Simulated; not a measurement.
# 1 ML Co on Mo(001), 1 substrate layers: parallel and opposed starts, part 2 of 2

A self-consistent run ends on one state, which hangs on the start. Several orders of 1 ML Co on Mo(001), 1 substrate layers are therefore started and their energies compared.

Plane-wave spin-polarised DFT; first run at LDA; each input names its own settings.

So far. Step 4 (Start 1: ferro +): The run ends non-magnetic by the rule used here (no moment over 0.15 μB; the largest is 0.000).

## Step 5: Run 2 (antiferro q=(1/2,1/2,0) +−)

Level of this step: LDA; plane-wave spin-polarised DFT, collinear, PAW, self-consistent single point; PAW set soft_1.

Wavevectors q are in fractions of the reciprocal vectors of the first cell as typed.

Opposed moments come next; the k mesh has the same density, so that energies compare.

The cell is doubled to 4 atoms to hold this order.

input.yaml reads:

```yaml
crystal:
  lattice:
    - [6.29366, 0.0, 0.0]
    - [3.14683, 3.14683, 0.0]
    - [0.0, 0.0, 15.369124]
  atoms:
    - { symbol: Mo, position: [0.0, 0.0, 0.46989419] }
    - { symbol: Mo, position: [0.5, 0.0, 0.46989419] }
    - { symbol: Co, position: [0.0, 0.5, 0.53010581], spin: 2.0 }
    - { symbol: Co, position: [0.5, 0.5, 0.53010581], spin: -2.0 }
magnetization:
  spin_polarized: true
kpoints:
  mp_grid: { grid: [5, 10, 1] }
hamiltonian:
  xc: lda
  pseudopotentials: { kind: paw, paw: { folder: soft_1 }, xc_functional: pbe }
scf:
  occupations: { method: fermi_dirac, width: 0.1 }
  lower_state_search: "off"
checkpoint:
  write: ground.run
  compress: false
  write_wavefunctions: false
  write_every: 100000
```

Run with:

```console
> dft run input.yaml --threads 4 --pin off --max-ram 8192MiB --backend cpu --events-out ev --progress --plain --runs-dir out
```

Numbers of over 12 decimals in the logs are rounded to 6 here.

Output:

```text
[...]
Crystal: 4 atoms, lattice volume = 304.387 Å³
Basis set: ecut = 420 eV, 6011 PW (Γ)
Bands: 40, of which v1, the nominal top of the filled ones, is band 31 counted from 1 (30 counted from 0)
Symmetry: 8 space group operations
[...]
k-points: 12 of 50
[...]
Starting moments: Σ|m| = 4 μB on 2 of 4 sites
Starting magnetic order: antiferromagnet; a translation exchanges its spin sublattices: spin-degenerate at every k-point
[...]
the translation (0.5, 0, 0) carries every atom to within crystal.symmetry.tolerance of an atom of its element with the starting moment reversed, but both spin channels are solved: the dense FFT box has an odd point count along it
SCF iter   1: F=—  HF=-19812.624990 eV  |F-HF|=—  |Δ(HF+E_count)|=         —  Δρ=9.53e-2 (↑9.53e-2 ↓9.53e-2)  dr2=1.12e2  dr2_m=8.30e0  M=-0.000 μB ∫|m|=0.918 μB  β_m=0.30  ethr=3.10e-3  ⟨swp⟩=8.8  Hψ=4628  notcnv=0
[...]
SCF iter  23: F=-19802.842935 eV  HF=-19802.842935 eV  |F-HF|=6.77e-10  |Δ(HF+E_count)|=   1.39e-8  Δρ=1.65e-7 (↑1.65e-7 ↓8.69e-8)  dr2=7.78e-10  dr2_m=1.15e-11  M=-0.000 μB ∫|m|=1.553 μB  ethr=1.16e-12  ⟨swp⟩=1.0  Hψ=3357  notcnv=0
SCF 1 converged in 23 iterations: F = -19802.842935 eV  dr2 = 7.78e-10
[...]
SCF converged after 23 iterations
an eigenvalue changed by more than its tolerance at an iteration that met the thresholds in force, so the SCF went on 2 times, its first undamped step at iteration 21: the last check found none over its tolerance
Magnetization: -0.0000 μB (31.0000 up, 31.0000 down)
Absolute magnetization: 1.5665 μB (∫|ρ↑−ρ↓|, with the PAW one-centre terms)
[...]
Per-site moments (μB) at R_I (Å): [(-4.4243177841475145e-9, 0.994085), (-4.424318035463038e-9, 0.994085), (0.641628, 0.994085), (-0.641629, 0.994085)]
Free energy (F): -19802.842935 eV
[...]
Internal energy: -19802.598749 eV  (E = F + TS)
E sigma→0 (E₀):  -19802.720842 eV
Entropy (-TS):   -0.244186 eV (-61.046 meV/atom)
Fermi energy:    -0.445400 eV
[...]
```

Wall time 15 s (4 threads of Intel Xeon Platinum 8488C (Sapphire Rapids), shared host); peak memory 0.77 GiB; 53 s of CPU time.

Site moment by atom:

```
atom  site moment (μB)
 Mo1             0.000
 Mo2             0.000
 Co3             0.642
 Co4            -0.642
```

The run ends antiferromagnetic, with moments up to 0.642 μB, 2.41 meV an atom below the first run in free energy.

## Step 6: Run 3 (antiferro q=(0,1/2,0) +−)

The density is converged from the given moments; the state reached depends on that start.

This order needs a doubled cell of 4 atoms.

This run holds the same structure in another cell (a 6.294 → 3.147 Å, b 4.450 → 6.294 Å, γ 45.0 → 90.0°).

input.yaml, the sections that differ from step 5:

```yaml
crystal:
  lattice:
    - [3.14683, 0.0, 0.0]
    - [0.0, 6.29366, 0.0]
    - [0.0, 0.0, 15.369124]
  atoms:
    - { symbol: Mo, position: [0.0, 0.0, 0.46989419] }
    - { symbol: Mo, position: [0.0, 0.5, 0.46989419] }
    - { symbol: Co, position: [0.5, 0.25, 0.53010581], spin: 2.0 }
    - { symbol: Co, position: [0.5, 0.75, 0.53010581], spin: -2.0 }
kpoints:
  mp_grid: { grid: [10, 5, 1] }
# magnetization, hamiltonian, scf, checkpoint: as in step 5
```

Output:

```text
[...]
Crystal: 4 atoms, lattice volume = 304.387 Å³
Basis set: ecut = 420 eV, 5965 PW (Γ)
Bands: 40, of which v1, the nominal top of the filled ones, is band 31 counted from 1 (30 counted from 0)
Symmetry: 4 space group operations
[...]
k-points: 18 of 50
[...]
Starting moments: Σ|m| = 4 μB on 2 of 4 sites
[...]
Absolute magnetization: 1.4361 μB (∫|ρ↑−ρ↓|, with the PAW one-centre terms)
[...]
Per-site moments (μB) at R_I (Å): [(-4.5124193201879956e-7, 0.994085), (-4.512419321603646e-7, 0.994085), (0.581108, 0.994085), (-0.581109, 0.994085)]
Free energy (F): -19802.841457 eV
[...]
Internal energy: -19802.588130 eV  (E = F + TS)
E sigma→0 (E₀):  -19802.714794 eV
Entropy (-TS):   -0.253328 eV (-63.332 meV/atom)
Fermi energy:    -0.453907 eV
[...]
[key lines of the parts left out:]
SCF converged after 27 iterations
Magnetization: -0.0000 μB (31.0000 up, 31.0000 down)
```

The job ended after 25 s (4 threads; peak memory 0.76 GiB).

Site moment by atom:

```
atom  site moment (μB)
 Mo1             0.000
 Mo2             0.000
 Co3             0.581
 Co4            -0.581
```

The run ends antiferromagnetic, with moments up to 0.581 μB, 2.04 meV an atom below the first run in free energy.

## Step 7: Energies of the orders

Lowest of the starts tried; no proof of the ground state; «order kept» is no where a typed moment turned over or fell under 0.15 μB. Ranking, by row:

```
               typed order        final state  order kept  energy over the lowest (meV an atom)  energy (meV a magnetic atom)  largest moment (μB)  net moment (μB a cell)  atoms
antiferro q=(1/2,1/2,0) +-  antiferromagnetic         yes                                     0                             0                0.642                       0      4
  antiferro q=(0,1/2,0) +-  antiferromagnetic         yes                                 0.369                         0.739                0.581                       0      4
                   ferro +       non-magnetic          no                                 2.408                         4.816                    0                       0      2
```

## Step 8: What came out

```
lowest state found                : antiferromagnetic (typed antiferro q=(1/2,1/2,0) +−)
largest site moment in that state : 0.642 μB
net moment a cell in that state   : 0 μB
next state                        : antiferromagnetic, 0.739 meV a magnetic atom higher
```

In words: Of the runs that finished, the antiferromagnetic state from the start «antiferro q=(1/2,1/2,0) +−» lies lowest, with moments up to 0.642 μB, 0.74 meV a magnetic atom below the next, another antiferromagnetic state. The two lowest states lie so close that the mesh, the functional or spin–orbit coupling could swap them. 1 of 3 starts lost or turned typed moments, so their energies belong to the state reached, not the one typed. These are free energies at a smearing of 0.1 eV; extrapolated to zero width the step to the next state is 3.02 meV a magnetic atom.

**Limits.** Only free energies at a smearing of 0.1 eV are compared; with states at the Fermi level the differences shift at zero width. Only 3 distinct collinear end states were compared; further patterns, canted and longer-period orders are not in the ranking. The program's own search for lower states was off in the run that this rests on.

[Logs and program files are shortened in this print: banners, set-up blocks, solver, clock and traceback lines can be left out without a mark of their own.]

[Logs are printed without paths, hosts, clocks, repeated set-up lines and the standing remarks that a program may print on its own settings, such as how far it seeks lower states.]

[Hosts, paths, dates, database ids (printed as entryN), source tags and the programs' standing remarks are cut or masked in the printed files.]

[Where a cell is said to come from a database of computed structures, the database is the Materials Project.]
